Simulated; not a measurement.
**HfSeS monolayer, Janus: modes against uniaxial strain along the armchair direction, normal to a, with the width clamped**

Aim: how do the optical modes of HfSeS monolayer, Janus shift and split under this strain?

Main program and level: unnamed code; DFT LDA, scalar-relativistic, plane waves, PAW; PAW set soft_1.

## 1. Set-up

The cell holds 3 atoms: 1 Hf, 1 S and 1 Se. Its edges and angles: a = 3.720 Å, b = 3.720 Å, c = 30.000 Å, α = 90.0°, β = 90.0°, γ = 120.0°. Vacuum lies along c. The height across the vacuum is the one that the program set for its solve, not the one typed.

## 2. A rough relaxation first

A rough relaxation comes first, because large forces or stress need no tight tolerances yet. The program lengthens the typed cell of 20.0 Å along the normal to 30.0 Å, as its cut-off of the electrostatics needs, and moves no atom.

Contents of input.yaml:

```yaml
crystal:
  lattice:
    - [3.72, 0.0, 0.0]
    - [-1.86, 3.22161, 0.0]
    - [0.0, 0.0, 20.0]
  atoms:
    - { symbol: Hf, position: [0.0, 0.0, 0.5] }
    - { symbol: S, position: [0.333333, 0.666667, 0.575] }
    - { symbol: Se, position: [0.666667, 0.333333, 0.42] }
  periodic: [true, true, false]
kpoints:
  mp_grid: { grid: [6, 6, 1] }
hamiltonian:
  xc: lda
  pseudopotentials: { kind: paw, paw: { folder: soft_1 }, xc_functional: pbe }
scf:
  occupations: { method: gaussian, width: 0.1 }
output:
  forces: true
  stress: true
  eigenvalues: true
relax:
  adjacent_minimum: "off"
  f_tol: 0.05
  max_steps: 80
  cell: { stress_2d_tol: 0.02 }
```

Launch:

```console
> dft run input.yaml --threads 8 --pin off --max-ram 16384MiB --backend cpu --events-out ev --progress --plain --runs-dir out
```

Numbers of over 12 decimals in the logs are rounded to 6 here.

What it wrote:

```text
[...]
F+E_penalty+E_count = -21734.48052835 eV   max|allowed force component| = 8.252e-3 eV/Å   (the final SCF, on the basis selected at the relaxed cell)
  cell:  # Å, volume = 341.8879 Å³
    - [3.627571, -6.84094262758031e-18, 0]
    - [-1.813785, 3.141568, 0]
    - [0, 0, 30.0]
  atoms:
    - { symbol: Hf, position: [0, 0, 0.334762] }
    - { symbol: S, position: [0.333333, 0.666667, 0.380682] }
    - { symbol: Se, position: [0.666667, 0.333333, 0.281222] }
[key lines of the parts left out:]
SCF converged after 10 iterations
Free energy (F): -21734.480528 eV
Fermi energy:    -5.542801 eV
P = ½ c Tr σ = 0.0053 N/m
```

Run time: 8.2 s. Hardware: 8 threads of Arm Neoverse V1, shared host; peak memory 0.76 GiB.

The steps of the relaxation:

```tsv
step	energy less that of the first step (eV)	largest force component (eV/Å)	volume (Å³)
1	0.0000	1.4993	359.53
2	-0.0839	1.1426	351.86
3	-0.1780	0.1137	345.89
4	-0.1808	0.0732	342.72
5	-0.1811	0.0082	341.89
6*	-0.1804	0.0083	341.89
```

Relaxation steps marked * repeat the geometry before them on a plane-wave basis chosen anew for their cell, so energy and pressure can jump there.

The run keeps the 6 symmetry operations that it works with, so distortions that break them were not tested.

```tsv
cell as run	before	after	change
a (Å)	3.720	3.628	-2.5 %
b (Å)	3.720	3.628	-2.5 %
```

The atoms that moved most (Å, along periodic axes as changes of fractional coordinates times the final cell, across vacuum about the mean position):

```tsv
atom	dx	dy	dz	length
S2	0.000	0.000	-0.080	0.080
Hf1	0.000	0.000	0.043	0.043
Se3	0.000	0.000	0.037	0.037
```

The relaxed structure:

```cif
data_structure
_symmetry_space_group_name_H-M 'P 1'
_symmetry_Int_Tables_number 1
_cell_length_a 3.6276
_cell_length_b 3.6276
_cell_length_c 30.0000
_cell_angle_alpha 90.000
_cell_angle_beta 90.000
_cell_angle_gamma 120.000
_cell_volume 341.89
loop_
_atom_site_label
_atom_site_type_symbol
_atom_site_fract_x
_atom_site_fract_y
_atom_site_fract_z
_atom_site_occupancy
Hf1 Hf 0.00000 0.00000 0.33476 1
S2 S 0.33333 0.66667 0.38068 1
Se3 Se 0.66667 0.33333 0.28122 1
```

This step gave:

```
gap on the k-mesh : 0.5469 eV
area per atom     : 3.799 Å²
```

The relaxation ends with a largest force component of 0.0083 eV/Å.

## 3. Relaxation

Harmonic phonons are second derivatives at a point where the forces vanish, and they are wanted at zero stress, so atoms and cell are relaxed first.

Contents of input.yaml:

```yaml
crystal:
  lattice:
    - [3.6275708007, 0.0, 0.0]
    - [-1.8137854004, 3.1415684674, 0.0]
    - [0.0, 0.0, 30.0]
  atoms:
    - { symbol: Hf, position: [0.0, 0.0, 0.3347617967] }
    - { symbol: S, position: [0.3333333333, 0.6666666667, 0.3806824405] }
    - { symbol: Se, position: [0.6666666667, 0.3333333333, 0.2812224295] }
  periodic: [true, true, false]
kpoints:
  mp_grid: { grid: [12, 12, 1] }
hamiltonian:
  xc: lda
  pseudopotentials: { kind: paw, paw: { folder: soft_1 }, xc_functional: pbe }
scf:
  occupations: { method: gaussian, width: 0.02 }
output:
  forces: true
  stress: true
  eigenvalues: true
  write_density: true
  write_potential: true
  elf: true
  volumetric_format: npy
relax:
  adjacent_minimum: "off"
  f_tol: 0.005
  max_steps: 80
  cell: { stress_2d_tol: 0.02 }
```

What it wrote:

```text
[...]
Crystal: 3 atoms, lattice volume = 341.888 Å³
Basis set: ecut = 420 eV, 6605 PW (Γ)
Bands: 29, of which v1, the nominal top of the filled ones, is band 24 counted from 1 (23 counted from 0)
Symmetry: 6 space group operations
[...]
k-points: 19 of 144 (time reversal used)
[...]
SCF iter   1: F=—  HF=-21735.225488 eV  |F-HF|=—  |Δ(HF+E_count)|=         —  Δρ=2.05e-2  dr2=2.16e0  ethr=3.10e-3  ⟨swp⟩=15.4  Hψ=3882  notcnv=0
[...]
SCF iter  12: F=-21734.503530 eV  HF=-21734.503530 eV  |F-HF|=1.16e-9  |Δ(HF+E_count)|=  1.86e-10  Δρ=4.91e-7  dr2=1.70e-9  ethr=1.21e-11  ⟨swp⟩=10.1  Hψ=4609  notcnv=0
SCF 1 converged in 12 iterations: F = -21734.503530 eV  dr2 = 1.70e-9
[...]
relax step   1: F+E_penalty+E_count = -21734.50352994 eV  Δ(F+E_penalty+E_count) = +0.000e0 eV  max|allowed force component| = 2.773e-2 eV/Å  Δτ_max = 0.0000 Å  P = -0.179 N/m  Ω = 341.888 Å³  fix = [c, alpha, beta]  reactions: c -0.000 N/m  (12 SCF iters, dr2 threshold 1.00e-7 eV, accepted)
Crystal: 3 atoms, lattice volume = 340.084 Å³
Basis set: ecut = 420 eV, 6581 PW (Γ)
[...]
SCF iter   7: F=-21734.503789 eV  HF=-21734.503789 eV  |F-HF|=2.26e-9  |Δ(HF+E_count)|=   1.67e-8  Δρ=1.20e-6  dr2=5.91e-9  ethr=8.23e-11  ⟨swp⟩=14.2  Hψ=5999  notcnv=0
SCF 2 converged in 7 iterations: F = -21734.503789 eV  dr2 = 5.91e-9
relax step   2: F+E_penalty+E_count = -21734.50378914 eV  Δ(F+E_penalty+E_count) = -2.592e-4 eV  max|allowed force component| = 6.537e-2 eV/Å  Δτ_max = 0.0109 Å  P = -0.084 N/m  Ω = 340.084 Å³  energy of the carried Pulay correction = +8.855e-5 eV  fix = [c, alpha, beta]  reactions: c -0.000 N/m  (7 SCF iters, dr2 threshold 4.81e-8 eV, accepted)
Crystal: 3 atoms, lattice volume = 340.409 Å³
[...]
SCF iter   6: F=-21734.504003 eV  HF=-21734.504003 eV  |F-HF|=1.31e-8  |Δ(HF+E_count)|=   7.74e-9  Δρ=2.77e-6  dr2=2.15e-8  ethr=5.56e-10  ⟨swp⟩=19.3  Hψ=6443  notcnv=0
SCF 3 converged in 6 iterations: F = -21734.504003 eV  dr2 = 2.15e-8
  Residual-converged pass: ⟨swp⟩=1.0  Hψ=627  notcnv=0  max |occ|·‖R‖ = 7.1e-9 eV (tolerance 1.0e-8 eV)  dr2=2.15e-8  dr2_onsite=1.09e-8  max |Δocc| = 5.9e-85
relax step   3: F+E_penalty+E_count = -21734.50400346 eV  Δ(F+E_penalty+E_count) = -2.143e-4 eV  max|allowed force component| = 1.491e-2 eV/Å  Δτ_max = 0.0051 Å  P = -0.019 N/m  Ω = 340.409 Å³  energy of the carried Pulay correction = +7.256e-5 eV  fix = [c, alpha, beta]  reactions: c -0.000 N/m  (6 SCF iters, dr2 threshold 2.67e-7 eV, accepted)
[...]
relax step   4: F+E_penalty+E_count = -21734.50401473 eV  Δ(F+E_penalty+E_count) = -1.127e-5 eV  max|allowed force component| = 5.321e-3 eV/Å  Δτ_max = 0.0004 Å  P = -0.006 N/m  Ω = 340.335 Å³  energy of the carried Pulay correction = +7.619e-5 eV  fix = [c, alpha, beta]  reactions: c -0.000 N/m  (4 SCF iters, dr2 threshold 1.39e-8 eV, accepted)
[...]
relax step   5: F+E_penalty+E_count = -21734.50401818 eV  Δ(F+E_penalty+E_count) = -3.450e-6 eV  max|allowed force component| = 9.310e-5 eV/Å  Δτ_max = 0.0002 Å  P = +0.000 N/m  Ω = 340.288 Å³  energy of the carried Pulay correction = +7.849e-5 eV  fix = [c, alpha, beta]  reactions: c +0.000 N/m  (5 SCF iters, dr2 threshold 1.77e-9 eV, accepted)
[...]
SCF iter  10: F=-21734.503954 eV  HF=-21734.503954 eV  |F-HF|=2.04e-10  |Δ(HF+E_count)|=  7.28e-12  Δρ=8.82e-9  dr2=2.56e-13  ethr=1.00e-12  ⟨swp⟩=10.7  Hψ=3769  notcnv=0
SCF 6 converged in 10 iterations: F = -21734.503954 eV  dr2 = 2.56e-13
relax step   6: F+E_penalty+E_count = -21734.50395446 eV  Δ(F+E_penalty+E_count) = +6.372e-5 eV  max|allowed force component| = 1.367e-4 eV/Å  Δτ_max = 0.0000 Å  P = -0.000 N/m  Ω = 340.288 Å³  fix = [c, alpha, beta]  reactions: c -0.000 N/m  stress off target by 3.60e-4 N/m on what of the cell is left free  SCF on the basis re-selected at this cell (its energy is not comparable with the rows above)  (10 SCF iters)
[...]
WARN: The output density's exchange-correlation potential varies sharply where the density is thin. Do not read a vacuum level from v_tot or v_xc, or from such a field of the output density. On a cell that repeats whose density bears no net charge and no dipole along the vacuum's axis use v_es (v_loc + v_h of the components); under efield.dipole_correction with no amplitude use v_es + v_field, which holds any externa [...]
SCF converged after 10 iterations
Free energy (F): -21734.503954 eV
[...]
Internal energy: -21734.503954 eV  (E = F + TS)
E sigma→0 (E₀):  -21734.503954 eV
Fermi energy:    -5.533806 eV
[...]
--- Forces (eV/Å), atoms counted from 1 ---
  atom   1  Hf    -0.00000000     0.00000000     0.00002117
  atom   2  S     -0.00000000    -0.00000000     0.00022267
  atom   3  Se     0.00000000     0.00000000     0.00001403
  max |Σ_I F_I| component: 2.58e-4 eV/Å
--- 2D stress c σ (N/m, compression-positive) ---
       -0.000360       0.000000      -0.000000
        0.000000      -0.000360       0.000000
       -0.000000       0.000000      -0.000000
  P = ½ c Tr σ = -0.0004 N/m
--- Band table (eV; the first three rows and the last of 19) ---
  k-point 0: bands = [... 20 lower, -8.8478, -7.2301, -5.7958, -5.7958, -4.3723, -4.3723, -3.7505, -1.2692, ... 1 higher]
  k-point 1: bands = [... 20 lower, -8.8091, -7.0457, -6.4374, -6.0656, -4.3323, -4.0585, -3.5386, -1.1435, ... 1 higher]
  k-point 2: bands = [... 20 lower, -8.7190, -7.6329, -6.7403, -6.5071, -4.5311, -3.5039, -3.1596, -1.5375, ... 1 higher]
  k-point 18: bands = [... 20 lower, -9.6419, -8.2604, -8.1353, -8.0491, -3.5887, -2.9598, -2.7273, -0.5178, ... 1 higher]
--- Relaxed structure (5 steps of the walk, 5 accepted, 1 SCFs on fresh bases) ---
[...]
cell:  # Å, volume = 340.2881 Å³
    - [3.619074, 2.8799883501015326e-11, 0]
    - [-1.809537, 3.134209673504, 0]
    - [0, 0, 30.0]
  atoms:
    - { symbol: Hf, position: [0, 0, 0.334777] }
    - { symbol: S, position: [0.333333, 0.666667, 0.380857] }
    - { symbol: Se, position: [0.666667, 0.333333, 0.281033] }
```

Wall time 24 s (8 threads); peak memory 0.9 GiB; 2.9 min of CPU time.

Step by step:

```tsv
step	energy less that of the first step (eV)	largest force component (eV/Å)	volume (Å³)
1	0.0000	0.0277	341.89
2	-0.0003	0.0654	340.08
3	-0.0005	0.0149	340.41
4	-0.0005	0.0053	340.33
5	-0.0005	0.0001	340.29
6*	-0.0004	0.0001	340.29
```

Relaxation steps marked * repeat the geometry before them on a plane-wave basis chosen anew for their cell, so energy and pressure can jump there.

The run keeps the 6 symmetry operations that it works with, so distortions that break them were not tested.

```tsv
cell as run	before	after	change
a (Å)	3.628	3.619	-0.2 %
b (Å)	3.628	3.619	-0.2 %
```

The relaxed structure:

```xyz
3
Lattice="3.6191 0.0000 0.0000 -1.8095 3.1342 0.0000 0.0000 0.0000 30.0000" Properties=species:S:1:pos:R:3
Hf    0.0000    0.0000   10.0433
S     0.0000    2.0895   11.4257
Se    1.8095    1.0447    8.4310
```

This step gave:

```yaml
gap_on_the_k_mesh: 0.5244 eV
area_per_atom: 3.781 Å²
```

ELF in the ac plane at fractional y = 0.333, with atoms of Se within 0.2 Å of it. It is the smooth field of the valence electrons, not physical close to the nuclei.

Ten even steps from '0' (0.00) to '9' (0.79), each cell a mean:
```
00000000000000
00000000000000
00000000000000
00000000000000
00000000000000
00000000000000
00000000000000
00000000000000
00000000000000
00000000000000
00000000000000
00000000000000
00000000000000
23332100000001
89998741000135
34443322222222
42113578777886
73125999766899
20001357888764
00000000010000
00000000000000
00000000000000
00000000000000
00000000000000
```
Columns run along a (3.6 Å), rows up along c (30.0 Å). Atoms in or near the plane, at fractional coordinates: Se at (0.67, 0.28).

Valence density in the ac plane at fractional y = 0.333, with atoms of Se within 0.2 Å of it. It is the smooth field of the valence electrons, not physical close to the nuclei.

Ten steps, logarithmic in the rise over the least value, from '0' (0 e/Å³) to '9' (19 e/Å³), each cell a mean:
```
00000000000000
00000000000000
00000000000000
00000000000000
00000000000000
00000000000000
00000000000000
00000000000000
00000000000000
00000000000000
00000000000000
00000000000000
00000000000000
00000000000000
12221100000001
22222111000011
11111223566422
10001234899632
00000000000000
00000000000000
00000000000000
00000000000000
00000000000000
00000000000000
```
Columns run along a (3.6 Å), rows up along c (30.0 Å). Atoms in or near the plane, at fractional coordinates: Se at (0.67, 0.28).

Electrostatic potential energy in the ac plane at fractional y = 0.333, with atoms of Se within 0.2 Å of it. With pseudopotentials it is smooth inside the atoms' cores, unlike the true potential.

Values in eV, 24 rows by 14 columns, each cell a mean:
```
  0   0   0   0   0   0   0   0   0   0   0   0   0   0
  0   0   0   0   0   0   0   0   0   0   0   0   0   0
  0   0   0   0   0   0   0   0   0   0   0   0   0   0
  0   0   0   0   0   0   0   0   0   0   0   0   0   0
  0   0   0   0   0   0   0   0   0   0   0   0   0   0
  0   0   0   0   0   0   0   0   0   0   0   0   0   0
  0   0   0   0   0   0   0   0   0   0   0   0   0   0
  0   0   0   0   0   0   0   0   0   0   0   0   0   0
  0   0   0   0   0   0   0   0   0   0   0   0   0   0
  0   0   0   0   0   0   0   0   0   0   0   0   0   0
  0   0   0   0   0   0   0   0   0   0   0   0   0   0
  0   0   0   0   0   0   0   0   0   0   0   0   0   0
  0   0   0   0   0   0   0   0   0   0   0   0   0   0
  0   0  -1   0   0   0   0   0   0   0   0   0   0   0
 -4  -6  -6  -6  -5  -3  -2  -1  -1  -1  -1  -1  -2  -3
-10 -12 -12 -12 -11  -8  -6  -4  -3  -3  -3  -4  -5  -7
 -8  -9  -9  -9  -8  -8  -9 -10 -10  -9  -9 -10 -10  -9
 -4  -2  -1  -2  -3  -6 -11 -12  -8  -6  -7 -12 -12  -9
  0   0   0   0   0  -1  -1  -1  -2  -2  -2  -2  -1  -1
  0   0   0   0   0   0   0   0   0   0   0   0   0   0
  0   0   0   0   0   0   0   0   0   0   0   0   0   0
  0   0   0   0   0   0   0   0   0   0   0   0   0   0
  0   0   0   0   0   0   0   0   0   0   0   0   0   0
  0   0   0   0   0   0   0   0   0   0   0   0   0   0
```
Columns run along a (3.6 Å; values clipped at the 3rd and 97th percentile), rows up along c (30.0 Å). Atoms in or near the plane, at fractional coordinates: Se at (0.67, 0.28).

## 4. Tight relaxation

Phonons need small forces and stress, so the relaxation is finished with tight tolerances on 12×12×1 k points.

input.yaml, the sections that differ from step 3:

```yaml
crystal:
  lattice:
    - [3.6190735974, 0.0, 0.0]
    - [-1.8095367987, 3.1342096735, 0.0]
    - [0.0, 0.0, 30.0]
  atoms:
    - { symbol: Hf, position: [0.0, 0.0, 0.3347765706] }
    - { symbol: S, position: [0.3333333333, 0.6666666667, 0.380857134] }
    - { symbol: Se, position: [0.6666666667, 0.3333333333, 0.2810329621] }
  periodic: [true, true, false]
scf:
  occupations: { method: fixed }
relax:
  adjacent_minimum: "off"
  f_tol: 0.001
  max_steps: 60
  cell: { stress_2d_tol: 0.002 }
# kpoints, hamiltonian, output: as in step 3
```

What it wrote:

```text
[...]
Crystal: 3 atoms, lattice volume = 340.288 Å³
Basis set: ecut = 420 eV, 6581 PW (Γ)
Bands: 29, of which v1, the nominal top of the filled ones, is band 24 counted from 1 (23 counted from 0)
Symmetry: 6 space group operations
[...]
k-points: 19 of 144 (time reversal used)
[...]
--- Relaxed structure (1 steps of the walk, 1 accepted, 1 SCFs on fresh bases) ---
[...]
cell:  # Å, volume = 340.2881 Å³
    - [3.619074, 0.0, 0.0]
    - [-1.809537, 3.134210, 0.0]
    - [0.0, 0.0, 30.0]
  atoms:
    - { symbol: Hf, position: [0.0, 0.0, 0.3347765706] }
    - { symbol: S, position: [0.333333, 0.666667, 0.380857134] }
    - { symbol: Se, position: [0.666667, 0.333333, 0.2810329621] }
[key lines of the parts left out:]
SCF converged after 11 iterations
Free energy (F): -21734.503954 eV
Fermi energy:    -5.795847 eV
P = ½ c Tr σ = -0.0004 N/m
```

The job ended after 9.1 s (8 threads; peak memory 0.87 GiB; 67 s of CPU time).

Little changed from the start: no atom moved by 0.005 Å and no cell edge by 0.1 %.

ELF in the ac plane at fractional y = 0.000, with atoms of Hf within 0.2 Å of it. It is the smooth field of the valence electrons, not physical close to the nuclei.

Ten even steps from '_' (0.00) to '@' (0.76), each cell a mean:
```
____________________________
____________________________
____________________________
____________________________
____________________________
____________________________
____________________________
____________________________
____________________________
____________________________
____________________________
____________________________
____________________________
________..::------::..______
____..==##@@@@@@@@%%**--..__
%%%%##==--==****++----++##%%
****++====++####**++====++**
__..::++##%%@@@@@@%%##==::..
________..--====--::..______
____________________________
____________________________
____________________________
____________________________
____________________________
```
Columns run along a (3.6 Å), rows up along c (30.0 Å). Atoms in or near the plane, at fractional coordinates: Hf at (0.00, 0.33).

Electrostatic potential energy in the ac plane at fractional y = 0.000, with atoms of Hf within 0.2 Å of it. With pseudopotentials it is smooth inside the atoms' cores, unlike the true potential.

Ten even steps from '0' (-19 eV) to '9' (0 eV), each cell a mean:
```
99999999999999
99999999999999
99999999999999
99999999999999
99999999999999
99999999999999
99999999999999
99999999999999
99999999999999
99999999999999
99999999999999
99999999999999
99999999999999
99999999999999
77888777778877
00013677652000
11124667664211
88888766678888
99999999999999
99999999999999
99999999999999
99999999999999
99999999999999
99999999999999
```
Columns run along a (3.6 Å; values clipped at the 3rd and 97th percentile), rows up along c (30.0 Å). Atoms in or near the plane, at fractional coordinates: Hf at (0.00, 0.33).

Valence density in the ac plane at fractional y = 0.000, with atoms of Hf within 0.2 Å of it. It is the smooth field of the valence electrons, not physical close to the nuclei.

Ten steps, logarithmic in the rise over the least value, from '_' (0 e/Å³) to '@' (22 e/Å³), each cell a mean:
```
____________________________
____________________________
____________________________
____________________________
____________________________
____________________________
____________________________
____________________________
____________________________
____________________________
____________________________
____________________________
____________________________
____________________________
________..............______
@@%%**--::..........::==##@@
%%##++::............::--++##
________..............______
____________________________
____________________________
____________________________
____________________________
____________________________
____________________________
```
Columns run along a (3.6 Å), rows up along c (30.0 Å). Atoms in or near the plane, at fractional coordinates: Hf at (0.00, 0.33).

The largest force component left is 0.22 meV/Å, within the tolerances set.

[end of part 1 of 2]

[Logs are printed without paths, hosts, clocks, repeated set-up lines and the standing remarks that a program may print on its own settings, such as how far it seeks lower states.]

[Hosts, paths, dates, database ids (printed as entryN), source tags and the programs' standing remarks are cut or masked in the printed files.]
